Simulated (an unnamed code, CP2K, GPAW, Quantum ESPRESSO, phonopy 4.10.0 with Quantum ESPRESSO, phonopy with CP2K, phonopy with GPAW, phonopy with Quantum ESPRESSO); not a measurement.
## TaAgTe3 (Pm-3m): frozen phonons in the unit cell

Aim: the zone-centre modes of TaAgTe3 (Pm-3m) from the forces on displaced atoms, in more than one program.

Program: Quantum ESPRESSO 7.5. Level of theory: DFT PBEsol, scalar-relativistic, plane waves, PseudoDojo norm-conserving pseudopotentials (first level). Results are calculated unless marked as measured.

The structure was built from a prototype and need not be the compound's stable phase.

**1. Starting point**

The structure is cubic, space group Pm-3m (No. 221). The conventional cell has a = 5.529 Å, b = 5.529 Å, c = 5.529 Å, α = 90.00°, β = 90.00°, γ = 90.00°. Ag has 12 Te at 3.91 Å nearest. Nearest to Ta lie 6 Te at 2.76 Å. Nearest to Te lie 2 Ta at 2.76 Å. Farther neighbours and most contacts between anions are not listed.

**2. A probe with smearing**

A cheap run with smearing and empty bands tells whether the crystal has a gap, which sets the smearing width and the k meshes later on.

This step: DFT PBEsol, scalar-relativistic, plane waves, PAW; PAW set soft_1 (unnamed code).

File input.yaml:

```yaml
crystal:
  lattice:
    - [5.529, 0.0, 0.0]
    - [0.0, 5.529, 0.0]
    - [0.0, 0.0, 5.529]
  atoms:
    - { symbol: Ag, position: [0.0, 0.0, 0.0] }
    - { symbol: Ta, position: [0.5, 0.5, 0.5] }
    - { symbol: Te, position: [0.5, 0.5, 0.0] }
    - { symbol: Te, position: [0.5, 0.0, 0.5] }
    - { symbol: Te, position: [0.0, 0.5, 0.5] }
kpoints:
  mp_grid: { grid: [4, 4, 4] }
hamiltonian:
  xc: pbesol
  pseudopotentials: { kind: paw, paw: { folder: soft_1 }, xc_functional: pbe }
scf:
  occupations: { method: gaussian, width: 0.1 }
output:
  forces: true
  stress: true
  eigenvalues: true
```

Started as:

```
$ dft run input.yaml --threads 4 --pin off --max-ram 9216MiB --backend cpu --events-out ev --progress --plain --runs-dir out
```

Numbers of over 12 decimals in the logs are rounded to 6 here.

Log:

```text
Engine: dft, aarch64-unknown-linux-gnu
Pseudopotentials: kind: paw
Pseudopotential: Ag, paw, valence charge 19, recommended cutoff 420 eV (normal), soft_1/Ag.paw
Pseudopotential: Ta, paw, valence charge 13, recommended cutoff 420 eV (normal), soft_1/Ta.paw
Pseudopotential: Te, paw, valence charge 16, recommended cutoff 420 eV (normal), soft_1/Te.paw
Functional definition: PBEsol
  exchange = pbesol_x
  correlation = pbesol_c
Crystal: 5 atoms, lattice volume = 169.021 Å³
Basis set: ecut = 420 eV, 3287 PW (Γ), exchange–correlation on 80×80×80 points (8 copies of the dense FFT grid, shifted against one another)
Bands: 48, of which v1, the nominal top of the filled ones, is band 40 counted from 1 (39 counted from 0)
Symmetry: 48 space group operations
Space group: Pm-3m (ITA 221), of the structure as read, at distance tolerance 5.5e-5 Å
k-points: 10 of 64
[...]
--- Forces (eV/Å), atoms counted from 1 ---
  atom   1  Ag     0.00000000    -0.00000000     0.00000000
  atom   2  Ta     0.00000000    -0.00000000     0.00000000
  atom   3  Te     0.00000000     0.00000000     0.00000000
  atom   4  Te     0.00000000    -0.00000000     0.00000000
  atom   5  Te     0.00000000    -0.00000000     0.00000000
  max |Σ_I F_I| component: 2.05e-28 eV/Å
--- Stress (GPa, compression-positive) ---
       -4.751392      -0.000000      -0.000000
        0.000000      -4.751392       0.000000
        0.000000       0.000000      -4.751392
  P = ⅓ Tr σ = -4.7514 GPa (-47.514 kbar)
--- Band table (eV; the first three rows and the last of 10) ---
  k-point 0: bands = [... 36 lower, 7.0527, 7.2771, 7.2788, 7.2788, 7.2788, 7.6566, 7.6566, 7.6566, ... 4 higher]
  k-point 1: bands = [... 36 lower, 6.0091, 6.9153, 7.2815, 7.4925, 7.4925, 8.1999, 8.7200, 8.7200, ... 4 higher]
  k-point 2: bands = [... 36 lower, 5.2680, 6.7988, 7.2843, 7.5895, 7.5895, 9.0321, 9.1677, 9.4167, ... 4 higher]
  k-point 9: bands = [... 36 lower, 4.4846, 7.3243, 8.4871, 8.4871, 8.4871, 9.2456, 9.2456, 9.2456, ... 4 higher]
[key lines of the parts left out:]
SCF converged after 9 iterations
Free energy (F): -38031.947799 eV
Fermi energy:    7.788521 eV
```

Wall time 2.3 s (4 threads of Arm Neoverse V1, shared host); peak memory 0.53 GiB; 6.8 s of CPU time.

Numbers from this step:

```
pressure          : -4.751 GPa
volume per atom   : 33.80 Å³
gap on the k-mesh : 0 eV
```

No gap opens on this mesh, so smearing is kept; the start stands at -4.8 GPa.

**3. Relaxing the cell, Quantum ESPRESSO PBEsol**

A level has its own equilibrium cell, which is sought here; levels that aren't relaxed below take the first one's cell. Plane waves with PseudoDojo NC potentials: the basis doesn't move with the atoms and converges with the cutoff.

This step: DFT PBEsol, scalar-relativistic, plane waves, PseudoDojo norm-conserving pseudopotentials (Quantum ESPRESSO 7.5).

File relax.py:

```python
import os
import numpy as np
from ase.io import read, write
from ase.calculators.espresso import Espresso, EspressoProfile
from ase.constraints import FixSymmetry
from ase.optimize import BFGS
from ase.filters import FrechetCellFilter

def calculator(label):
    return Espresso(profile=EspressoProfile(command='mpirun -n 4 pw.x -nk 4', pseudo_dir=os.path.abspath('pseudo')), directory=label,
                    pseudopotentials={'Ag': 'Ag.upf', 'Ta': 'Ta.upf', 'Te': 'Te.upf'}, kpts=(6, 6, 6),
                    input_data=dict(ecutwfc=86.0, ecutrho=344.0, occupations='smearing', smearing='fd', degauss=0.00735, conv_thr=1e-10,
                                    mixing_beta=0.7, electron_maxstep=200, tprnfor=True, tstress=True, disk_io='none'))

atoms = read('POSCAR')
atoms.set_constraint(FixSymmetry(atoms, symprec=1e-3))
atoms.calc = calculator('relax')
opt = BFGS(FrechetCellFilter(atoms), trajectory='relax.traj')
if not opt.run(fmax=0.002, steps=80):
    raise RuntimeError('relaxation not converged')
print('cell', atoms.cell.cellpar().round(4), 'volume per atom', round(atoms.get_volume() / len(atoms), 4))
```

File POSCAR:

```
Ag Ta Te
 1.0000000000000000
     5.5289999999999999    0.0000000000000000    0.0000000000000000
     0.0000000000000000    5.5289999999999999    0.0000000000000000
     0.0000000000000000    0.0000000000000000    5.5289999999999999
 Ag  Ta  Te 
   1   1   3
Direct
  0.0000000000000000  0.0000000000000000  0.0000000000000000
  0.5000000000000000  0.5000000000000000  0.5000000000000000
  0.5000000000000000  0.5000000000000000  0.0000000000000000
  0.5000000000000000  0.0000000000000000  0.5000000000000000
  0.0000000000000000  0.5000000000000000  0.5000000000000000
```

Started as:

```
$ python relax.py
```

Log:

```text
[clock times left out]
Step          Energy          fmax
BFGS:    0   -14528.847150        0.999625
BFGS:    1   -14528.888230        0.923459
BFGS:    2   -14529.098638        0.157654
BFGS:    3   -14529.104063        0.018980
BFGS:    4   -14529.104118        0.000309
cell [ 5.3496  5.3496  5.3496 90.     90.     90.    ] volume per atom 30.62
```

Relaxation path:

| step | energy less that of the first step (eV) | volume (Å³) |
| --- | --- | --- |
| 1 | 0.0000 | 169.02 |
| 2 | -0.0411 | 167.58 |
| 3 | -0.2515 | 151.04 |
| 4 | -0.2569 | 153.35 |
| 5 | -0.2570 | 153.10 |

| conventional cell, symmetrised | before | after | change |
| --- | --- | --- | --- |
| a (Å) | 5.529 | 5.350 | -3.2 % |
| b (Å) | 5.529 | 5.350 | -3.2 % |
| c (Å) | 5.529 | 5.350 | -3.2 % |
| volume (Å³/atom) | 33.80 | 30.62 | -9.4 % |

Final coordinates:

```
Ag Ta Te
1.0
     5.34965    0.00000    0.00000
     0.00000    5.34965    0.00000
     0.00000    0.00000    5.34965
Ag Ta Te
1 1 3
Direct
  0.00000 0.00000 0.00000
  0.50000 0.50000 0.50000
  0.50000 0.50000 0.00000
  0.50000 0.00000 0.50000
  0.00000 0.50000 0.50000
```

Worked out from the results:

| Item | Value |
| --- | --- |
| volume per atom | 30.62 Å³ |

The cutoff is raised for this step, since the stress converges more slowly than the forces and a low one would shrink the cell.

**4. Forces on displaced atoms, Quantum ESPRESSO PBEsol (own cell)**

At the zone centre all cells move alike, so single atoms of the unit cell are moved, by 0.02 Å along the few directions that symmetry leaves unlike.

File forces.py:

```python
import os
import numpy as np
from ase.io import read, write
from ase.calculators.espresso import Espresso, EspressoProfile
from glob import glob

def calculator(label):
    return Espresso(profile=EspressoProfile(command='mpirun -n 4 pw.x -nk 4', pseudo_dir=os.path.abspath('pseudo')), directory=label,
                    pseudopotentials={'Ag': 'Ag.upf', 'Ta': 'Ta.upf', 'Te': 'Te.upf'}, kpts=(6, 6, 6),
                    input_data=dict(ecutwfc=74.0, ecutrho=296.0, occupations='smearing', smearing='fd', degauss=0.00735, conv_thr=1e-10,
                                    mixing_beta=0.7, electron_maxstep=200, tprnfor=True, tstress=False, disk_io='none'))

forces = []
for name in sorted(glob('POSCAR-*')):
    atoms = read(name, format='vasp')
    atoms.calc = calculator(name.replace('POSCAR', 'disp'))
    forces.append(atoms.get_forces())
    print(name, 'energy', round(atoms.get_potential_energy(), 6), 'eV  largest force', round(float(abs(forces[-1]).max()), 5), 'eV/A', flush=True)
np.save('forces.npy', np.array(forces))
```

File POSCAR:

```
Ag Ta Te
 1.0000000000000000
     5.3496461000000028    0.0000000000000000    0.0000000000000000
     0.0000000000000000    5.3496461000000028    0.0000000000000000
     0.0000000000000000    0.0000000000000000    5.3496461000000028
 Ag  Ta  Te 
   1   1   3
Direct
  0.0000000000000000  0.0000000000000000  0.0000000000000000
  0.5000000000000000  0.5000000000000000  0.5000000000000000
  0.5000000000000000  0.5000000000000000  0.0000000000000000
  0.5000000000000000  0.0000000000000000  0.5000000000000000
  0.0000000000000000  0.5000000000000000  0.5000000000000000
```

File displace.py:

```python
import phonopy
from phonopy.interface.calculator import read_crystal_structure, write_supercells_with_displacements

cell, info = read_crystal_structure('POSCAR', interface_mode='vasp')
ph = phonopy.Phonopy(cell, supercell_matrix=[1, 1, 1], primitive_matrix='P')
ph.generate_displacements(distance=0.02)
write_supercells_with_displacements('vasp', ph.supercell, ph.supercells_with_displacements)
ph.save('phonopy_disp.yaml')
print(len(ph.supercells_with_displacements), 'displaced supercells of', len(ph.supercell), 'atoms')
```

Started as:

```
$ python displace.py
$ python forces.py
```

Log:

```text
POSCAR-001 energy -14529.087818 eV  largest force 0.01856 eV/A
POSCAR-002 energy -14529.086327 eV  largest force 0.19057 eV/A
POSCAR-003 energy -14529.086374 eV  largest force 0.19549 eV/A
```

The largest force components lie between 0.019 and 0.20 eV/Å.

**5. From forces to phonons, Quantum ESPRESSO PBEsol (own cell)**

Forces over shifts give the constants, symmetry fills in the rest, and the drift of the forces is removed so that the acoustic modes vanish at Γ.

File phonons.py:

```python
import numpy as np
import phonopy

ph = phonopy.load('phonopy_disp.yaml', produce_fc=False, is_nac=False)
f = np.load('forces.npy')
ph.forces = f - f.mean(axis=1, keepdims=True)
ph.produce_force_constants()
ph.symmetrize_force_constants()
ph.run_qpoints([[0, 0, 0]])
print('THz', np.round(ph.qpoints.frequencies[0], 3))
ph.set_irreps([0, 0, 0], degeneracy_tolerance=0.05)
ph.show_irreps()
```

Started as:

```
$ python phonons.py
```

Log:

```text
THz [-2.146 -2.146 -2.146 -1.941 -1.941 -1.941 -0.    -0.     0.     0.308
  0.308  0.308  6.061  6.061  6.061]

-------------------------------
  Irreducible representations
-------------------------------
q-point: [0. 0. 0.]
Point group: m-3m
Point group at q-point: m-3m

Original rotation matrices:

     1         2         3         4         5         6
 --------  --------  --------  --------  --------  --------
  1  0  0  -1  0  0   0 -1  0   0  1  0  -1  0  0   1  0  0
  0  1  0   0 -1  0   1  0  0  -1  0  0   0 -1  0   0  1  0
  0  0  1   0  0 -1   0  0  1   0  0 -1   0  0  1   0  0 -1

     7         8         9        10        11        12
 --------  --------  --------  --------  --------  --------
  0  1  0   0 -1  0   1  0  0  -1  0  0   0 -1  0   0  1  0
 -1  0  0   1  0  0   0 -1  0   0  1  0  -1  0  0   1  0  0
  0  0  1   0  0 -1   0  0 -1   0  0  1   0  0 -1   0  0  1

    13        14        15        16        17        18
 --------  --------  --------  --------  --------  --------
 -1  0  0   1  0  0   0  1  0   0 -1  0   0  0  1   0  0 -1
  0  1  0   0 -1  0   1  0  0  -1  0  0   1  0  0  -1  0  0
  0  0 -1   0  0  1   0  0 -1   0  0  1   0  1  0   0 -1  0

    19        20        21        22        23        24
 --------  --------  --------  --------  --------  --------
  0  0  1   0  0 -1   0  0  1   0  0 -1   0  0  1   0  0 -1
  0 -1  0   0  1  0  -1  0  0   1  0  0   0  1  0   0 -1  0
  1  0  0  -1  0  0   0 -1  0   0  1  0  -1  0  0   1  0  0

    25        26        27        28        29        30
 --------  --------  --------  --------  --------  --------
  0  0 -1   0  0  1   0  0 -1   0  0  1   0  0 -1   0  0  1
  1  0  0  -1  0  0   0 -1  0   0  1  0  -1  0  0   1  0  0
  0 -1  0   0  1  0  -1  0  0   1  0  0   0  1  0   0 -1  0

    31        32        33        34        35        36
 --------  --------  --------  --------  --------  --------
  0  0 -1   0  0  1   0  1  0   0 -1  0   1  0  0  -1  0  0
[...]
37        38        39        40        41        42
 --------  --------  --------  --------  --------  --------
[...]
43        44        45        46        47        48
 --------  --------  --------  --------  --------  --------
[...]
Transformation matrix:

 1.000  0.000  0.000
 0.000  1.000  0.000
 0.000  0.000  1.000

Rotation matrices after transformation matrix:

     E         i        C4        S4       C4^2       sgh
 --------  --------  --------  --------  --------  --------
[...]
C4        S4       C4^2       sgh       C2        sgd
 --------  --------  --------  --------  --------  --------
[...]
C4^2       sgh       C2        sgd       C3        S6
 --------  --------  --------  --------  --------  --------
[...]
C2        sgd       C3        S6        C4        S4
 --------  --------  --------  --------  --------  --------
[...]
C3        S6        C2        sgd       C3        S6
 --------  --------  --------  --------  --------  --------
[...]
C4        S4        C3        S6        C4        S4
 --------  --------  --------  --------  --------  --------
[...]
0  1  0   0 -1  0   0  0  1   0  0 -1   0  0  1   0  0 -1
  1  0  0  -1  0  0   1  0  0  -1  0  0   0 -1  0   0  1  0

    C3        S6        C2        sgd       C3        S6
 --------  --------  --------  --------  --------  --------
  0 -1  0   0  1  0  -1  0  0   1  0  0   0 -1  0   0  1  0
  0  0  1   0  0 -1   0  0  1   0  0 -1   0  0 -1   0  0  1
 -1  0  0   1  0  0   0  1  0   0 -1  0   1  0  0  -1  0  0

    C2        sgd       C3        S6        C4        S4
 --------  --------  --------  --------  --------  --------
 -1  0  0   1  0  0   0  1  0   0 -1  0   1  0  0  -1  0  0
  0  0 -1   0  0  1   0  0 -1   0  0  1   0  0 -1   0  0  1
  0 -1  0   0  1  0  -1  0  0   1  0  0   0  1  0   0 -1  0

Character table:

  1 (  -2.146): T2u
    ( 3,   0.0) ( 3, 180.0) ( 1, 180.0) ( 1,   0.0) ( 1, 180.0) ( 1,   0.0)
    ( 1, 180.0) ( 1,   0.0) ( 1, 180.0) ( 1,   0.0) ( 1,   0.0) ( 1, 180.0)
    ( 1, 180.0) ( 1,   0.0) ( 1,   0.0) ( 1, 180.0) ( 0,   0.0) ( 0,   0.0)
    ( 1,   0.0) ( 1, 180.0) ( 0,   0.0) ( 0,   0.0) ( 1, 180.0) ( 1,   0.0)
    ( 0,   0.0) ( 0,   0.0) ( 1,   0.0) ( 1, 180.0) ( 0,   0.0) ( 0,   0.0)
    ( 1, 180.0) ( 1,   0.0) ( 0,   0.0) ( 0,   0.0) ( 1, 180.0) ( 1,   0.0)
    ( 0,   0.0) ( 0,   0.0) ( 1,   0.0) ( 1, 180.0) ( 0,   0.0) ( 0,   0.0)
    ( 1,   0.0) ( 1, 180.0) ( 0,   0.0) ( 0,   0.0) ( 1, 180.0) ( 1,   0.0)

  4 (  -1.941): T1u
    ( 3,   0.0) ( 3, 180.0) ( 1,   0.0) ( 1, 180.0) ( 1, 180.0) ( 1,   0.0)
    ( 1,   0.0) ( 1, 180.0) ( 1, 180.0) ( 1,   0.0) ( 1, 180.0) ( 1,   0.0)
    ( 1, 180.0) ( 1,   0.0) ( 1, 180.0) ( 1,   0.0) ( 0,   0.0) ( 0,   0.0)
    ( 1, 180.0) ( 1,   0.0) ( 0,   0.0) ( 0,   0.0) ( 1,   0.0) ( 1, 180.0)
    ( 0,   0.0) ( 0,   0.0) ( 1, 180.0) ( 1,   0.0) ( 0,   0.0) ( 0,   0.0)
    ( 1,   0.0) ( 1, 180.0) ( 0,   0.0) ( 0,   0.0) ( 1,   0.0) ( 1, 180.0)
    ( 0,   0.0) ( 0,   0.0) ( 1, 180.0) ( 1,   0.0) ( 0,   0.0) ( 0,   0.0)
    ( 1, 180.0) ( 1,   0.0) ( 0,   0.0) ( 0,   0.0) ( 1,   0.0) ( 1, 180.0)

  7 (  -0.000): T1u
[...]
10 (   0.308): T1u
[...]
13 (   6.061): T1u
    ( 3,   0.0) ( 3, 180.0) ( 1,   0.0) ( 1, 180.0) ( 1, 180.0) ( 1,   0.0)
    ( 1,   0.0) ( 1, 180.0) ( 1, 180.0) ( 1,   0.0) ( 1, 180.0) ( 1,   0.0)
    ( 1, 180.0) ( 1,   0.0) ( 1, 180.0) ( 1,   0.0) ( 0,   0.0) ( 0,   0.0)
    ( 1, 180.0) ( 1,   0.0) ( 0,   0.0) ( 0,   0.0) ( 1,   0.0) ( 1, 180.0)
    ( 0,   0.0) ( 0,   0.0) ( 1, 180.0) ( 1,   0.0) ( 0,   0.0) ( 0,   0.0)
    ( 1,   0.0) ( 1, 180.0) ( 0,   0.0) ( 0,   0.0) ( 1,   0.0) ( 1, 180.0)
    ( 0,   0.0) ( 0,   0.0) ( 1, 180.0) ( 1,   0.0) ( 0,   0.0) ( 0,   0.0)
    ( 1, 180.0) ( 1,   0.0) ( 0,   0.0) ( 0,   0.0) ( 1,   0.0) ( 1, 180.0)
```

Worked out from the results:

| Quantity | Value |
| --- | --- |
| highest optical zone-centre mode (no LO-TO term) | 202.2 cm⁻¹ |
| lowest optical zone-centre mode | -71.59 cm⁻¹ |

No LO-TO term; unit eigenvectors of the mass-weighted matrix. The modes at Γ (shares of kinetic energy by element, %) (negative means imaginary):

| mode | frequency (cm⁻¹) | symmetry | Ag % | Ta % | Te % |
| --- | --- | --- | --- | --- | --- |
| 1 | -71.6 | T2u | 0 | 0 | 100 |
| 2 | -71.6 | T2u | 0 | 0 | 100 |
| 3 | -71.6 | T2u | 0 | 0 | 100 |
| 4 | -64.8 | T1u | 57 | 4 | 40 |
| 5 | -64.8 | T1u | 57 | 4 | 40 |
| 6 | -64.8 | T1u | 57 | 4 | 40 |
| 7 | 0.0 | T1u | 16 | 27 | 57 |
| 8 | 0.0 | T1u | 16 | 27 | 57 |
| 9 | 0.0 | T1u | 16 | 27 | 57 |
| 10 | 10.3 | T1u | 27 | 45 | 28 |
| 11 | 10.3 | T1u | 27 | 45 | 28 |
| 12 | 10.3 | T1u | 27 | 45 | 28 |
| 13 | 202.2 | T1u | 0 | 24 | 76 |
| 14 | 202.2 | T1u | 0 | 24 | 76 |
| 15 | 202.2 | T1u | 0 | 24 | 76 |

Displacements in mode 1 (-71.6 cm⁻¹), the largest set to 1:
```
Ag1  0.00  0.00  0.00
Ta2  0.00  0.00  0.00
Te3 -1.00 -0.10  0.00
Te4  1.00  0.00  0.11
Te5  0.00  0.10 -0.11
```

Displacements in mode 4 (-64.8 cm⁻¹), the largest set to 1:
```
Ag1  1.00  0.08 -0.01
Ta2  0.20  0.02  0.00
Te3 -0.54 -0.04  0.00
Te4 -0.54  0.00  0.00
Te5 -0.04 -0.04  0.00
```

The lowest optical mode at Γ is imaginary, 72i cm⁻¹.

**6. Relaxing the cell, GPAW LDA**

A level has its own equilibrium cell, which is sought here; levels that aren't relaxed below take the first one's cell. Plane waves don't move with the atoms and converge with the cutoff; the PAW setups add fixed atomic parts.

This step: DFT LDA, scalar-relativistic, plane waves, GPAW PAW setups (GPAW 26.7.0).

File relax.py:

```python
import os
import numpy as np
from ase.io import read, write
from gpaw import GPAW, PW, FermiDirac
from ase.constraints import FixSymmetry
from ase.optimize import BFGS
from ase.filters import FrechetCellFilter

def calculator(label):
    return GPAW(mode=PW(650), xc='LDA', kpts={'size': (8, 8, 8), 'gamma': True}, occupations=FermiDirac(0.1),
                convergence={'forces': 1e-4, 'density': 1e-7}, maxiter=200, txt=label + '.txt')

atoms = read('POSCAR')
atoms.set_constraint(FixSymmetry(atoms, symprec=1e-3))
atoms.calc = calculator('relax')
opt = BFGS(FrechetCellFilter(atoms), trajectory='relax.traj')
if not opt.run(fmax=0.002, steps=80):
    raise RuntimeError('relaxation not converged')
print('cell', atoms.cell.cellpar().round(4), 'volume per atom', round(atoms.get_volume() / len(atoms), 4))
```

POSCAR is that of step 4.

Started as:

```
$ mpirun -n 4 gpaw python relax.py
```

Log:

```text
[clock times left out]
Step          Energy          fmax
BFGS:    0      -24.089363        0.432446
BFGS:    1      -24.096973        0.391748
BFGS:    2      -24.130353        0.020770
BFGS:    3      -24.130453        0.000920
cell [ 5.283  5.283  5.283 90.    90.    90.   ] volume per atom 29.4904
cell [ 5.283  5.283  5.283 90.    90.    90.   ] volume per atom 29.4904
cell [ 5.283  5.283  5.283 90.    90.    90.   ] volume per atom 29.4904
cell [ 5.283  5.283  5.283 90.    90.    90.   ] volume per atom 29.4904
```

Relaxation path:

| step | energy less that of the first step (eV) | volume (Å³) |
| --- | --- | --- |
| 1 | 0.0000 | 153.10 |
| 2 | -0.0076 | 152.53 |
| 3 | -0.0410 | 147.19 |
| 4 | -0.0411 | 147.45 |

| conventional cell, symmetrised | before | after | change |
| --- | --- | --- | --- |
| a (Å) | 5.350 | 5.283 | -1.2 % |
| b (Å) | 5.350 | 5.283 | -1.2 % |
| c (Å) | 5.350 | 5.283 | -1.2 % |
| volume (Å³/atom) | 30.62 | 29.49 | -3.7 % |

The relaxed structure:

```cif
data_structure
_symmetry_space_group_name_H-M 'P 1'
_symmetry_Int_Tables_number 1
_cell_length_a 5.2830
_cell_length_b 5.2830
_cell_length_c 5.2830
_cell_angle_alpha 90.000
_cell_angle_beta 90.000
_cell_angle_gamma 90.000
_cell_volume 147.45
loop_
_atom_site_label
_atom_site_type_symbol
_atom_site_fract_x
_atom_site_fract_y
_atom_site_fract_z
_atom_site_occupancy
Ag1 Ag 0.00000 0.00000 0.00000 1
Ta2 Ta 0.50000 0.50000 0.50000 1
Te3 Te 0.50000 0.50000 0.00000 1
Te4 Te 0.50000 0.00000 0.50000 1
Te5 Te 0.00000 0.50000 0.50000 1
```

Numbers from this step:

| Item | Value |
| --- | --- |
| volume per atom | 29.49 Å³ |

Its volume is 3.7 % below that of the first level. The cutoff is raised for this step, since the stress converges more slowly than the forces and a low one would shrink the cell.

(Continued in part 2 of 3.)

[Host names and launcher messages were left out of these logs when they were recorded.]

[Logs are printed without paths, hosts, clocks, repeated set-up lines and the standing remarks that a program may print on its own settings, such as how far it seeks lower states.]

[Hosts, paths, dates, database ids (printed as entryN), source tags and the programs' standing remarks are cut or masked in the printed files.]
